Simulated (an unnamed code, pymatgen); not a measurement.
**Simulating diffraction from Sc2TiTl2InRh2**

Aim: the powder lines of Sc2TiTl2InRh2, from the structure by a short script. A made-up structure: cell and coordinates come from a PBE relaxation of a made-up starting structure.

Library: pymatgen 2026.9.24; kinematic powder neutron diffraction, constant wavelength, bound coherent scattering lengths of natural elements, Lorentz factor 1/(sin² θ cos θ), nuclear scattering alone.

## Run 1: neutrons of λ = 2.41 Å (absorption by In left out)

run.py:

```python
from pymatgen.analysis.diffraction.neutron import NDCalculator
from pymatgen.core import Lattice, Structure

s = Structure.from_spacegroup(
    "Pmmm", Lattice.orthorhombic(3.71584, 4.58498, 9.44408),
    ["Tl", "Tl", "In", "Rh", "Ti", "Sc"],
    [[0, 0.5, 0],
     [0.5, 0, 0],
     [0.5, 0, 0.5],
     [0.5, 0.5, 0.7031],
     [0, 0.5, 0.5],
     [0, 0, 0.7455]], tol=1e-3)
print(s.composition.formula, "|", len(s), "sites | density %.3f g/cm^3" % s.density)
calc = NDCalculator(wavelength=2.41)
pat = calc.get_pattern(s, two_theta_range=(10, 90))
print("two_theta,d_spacing,intensity,reflections")
for tt, d, i, hkls in zip(pat.x, pat.d_hkls, pat.y, pat.hkls):
    if i < 0.1:
        continue
    print(f"{tt:.3f},{d:.4f},{i:.2f}," + " ".join("(" + " ".join(map(str, h["hkl"])) + ")x%d" % h["multiplicity"] for h in hkls))
```

```console
$ python run.py
```

```text
Sc2 Ti1 Tl2 In1 Rh2 | 8 sites | density 8.950 g/cm^3
two_theta,d_spacing,intensity,reflections
14.661,9.4441,19.26,(0 0 1)x2
29.569,4.7220,7.83,(0 0 2)x2
30.474,4.5850,11.74,(0 1 0)x2
33.973,4.1246,1.06,(0 1 1)x4
37.845,3.7158,0.54,(1 0 0)x2
40.789,3.4578,3.48,(1 0 1)x4
42.978,3.2895,1.60,(0 1 2)x4
45.012,3.1480,11.05,(0 0 3)x2
48.743,2.9201,12.11,(1 0 2)x4
49.343,2.8868,7.89,(1 1 0)x4
51.759,2.7607,19.55,(1 1 1)x8
55.332,2.5952,4.18,(0 1 3)x4
58.581,2.4630,100.00,(1 1 2)x8
61.377,2.3610,18.75,(0 0 4)x2
63.421,2.2925,23.95,(0 2 0)x2
65.489,2.2278,2.53,(0 2 1)x4
68.992,2.1277,0.95,(1 1 3)x8
70.069,2.0991,10.56,(0 1 4)x4
71.507,2.0623,3.56,(0 2 2)x4
74.412,1.9928,2.01,(1 0 4)x4
76.284,1.9511,0.36,(1 2 0)x4
78.197,1.9107,2.57,(1 2 1)x8
80.868,1.8579,17.58,(2 0 0)x2
81.119,1.8532,9.31,(0 2 3)x4
82.497,1.8276,2.67,(1 1 4)x8
82.753,1.8230,1.90,(2 0 1)x4
83.865,1.8032,11.31,(1 2 2)x8
88.369,1.7289,2.83,(2 0 2)x4
88.822,1.7219,4.47,(2 1 0)x4
```

Run time: 0.82 s on 4 threads of AMD EPYC 9B45 (Zen 5) (shared host), peak memory 0.18 GiB.

29 lines are printed; the strongest is 112 at 58.58° (d = 2.463 Å).

## Run 2: neutrons of λ = 2.41 Å (absorption by In left out)

Changes to run.py:

```diff
@@ -6 +6 @@
-    ["Tl", "Tl", "In", "Rh", "Ti", "Sc"],
+    ["Tl", "Tl", {"In": 0.8}, "Rh", "Ti", "Sc"],
```

```console
$ python run.py
```

```text
Sc2 Ti1 Tl2 In0.8 Rh2 | 8 sites | density 8.713 g/cm^3
two_theta,d_spacing,intensity,reflections
14.661,9.4441,22.47,(0 0 1)x2
29.569,4.7220,8.92,(0 0 2)x2
30.474,4.5850,11.16,(0 1 0)x2
33.973,4.1246,0.75,(0 1 1)x4
37.845,3.7158,0.74,(1 0 0)x2
40.789,3.4578,3.04,(1 0 1)x4
42.978,3.2895,2.04,(0 1 2)x4
45.012,3.1480,12.07,(0 0 3)x2
48.743,2.9201,11.60,(1 0 2)x4
49.343,2.8868,8.89,(1 1 0)x4
51.759,2.7607,21.76,(1 1 1)x8
55.332,2.5952,3.84,(0 1 3)x4
58.581,2.4630,100.00,(1 1 2)x8
61.377,2.3610,18.68,(0 0 4)x2
63.421,2.2925,23.98,(0 2 0)x2
65.489,2.2278,2.95,(0 2 1)x4
68.992,2.1277,1.27,(1 1 3)x8
70.069,2.0991,10.26,(0 1 4)x4
71.507,2.0623,4.05,(0 2 2)x4
74.412,1.9928,2.35,(1 0 4)x4
76.284,1.9511,0.49,(1 2 0)x4
78.197,1.9107,2.24,(1 2 1)x8
80.868,1.8579,17.60,(2 0 0)x2
81.119,1.8532,10.17,(0 2 3)x4
82.497,1.8276,3.19,(1 1 4)x8
82.753,1.8230,2.21,(2 0 1)x4
83.865,1.8032,10.83,(1 2 2)x8
88.369,1.7289,3.22,(2 0 2)x4
88.822,1.7219,4.25,(2 1 0)x4
```

Time and hardware: 0.78 s on 4 threads of AMD EPYC 9B45 (Zen 5) (shared host), peak memory 0.18 GiB.

29 lines are printed; the strongest is 112 at 58.58° (d = 2.463 Å), with vacancies on the In site 3, x = 0.2.

**Reading.** The cell of run 1 is orthorhombic, Pmmm. In the true structure no condition holds for general hkl: the lattice is primitive. The space group sets no further condition on zones or rows. Absences alone leave P222, P2mm, Pm2m, Pmm2 and Pmmm; intensities must choose among them.

[Logs are printed without paths, hosts, clocks, repeated set-up lines and the standing remarks that a program may print on its own settings, such as how far it seeks lower states.]

[A formula made up here can match a known compound.]
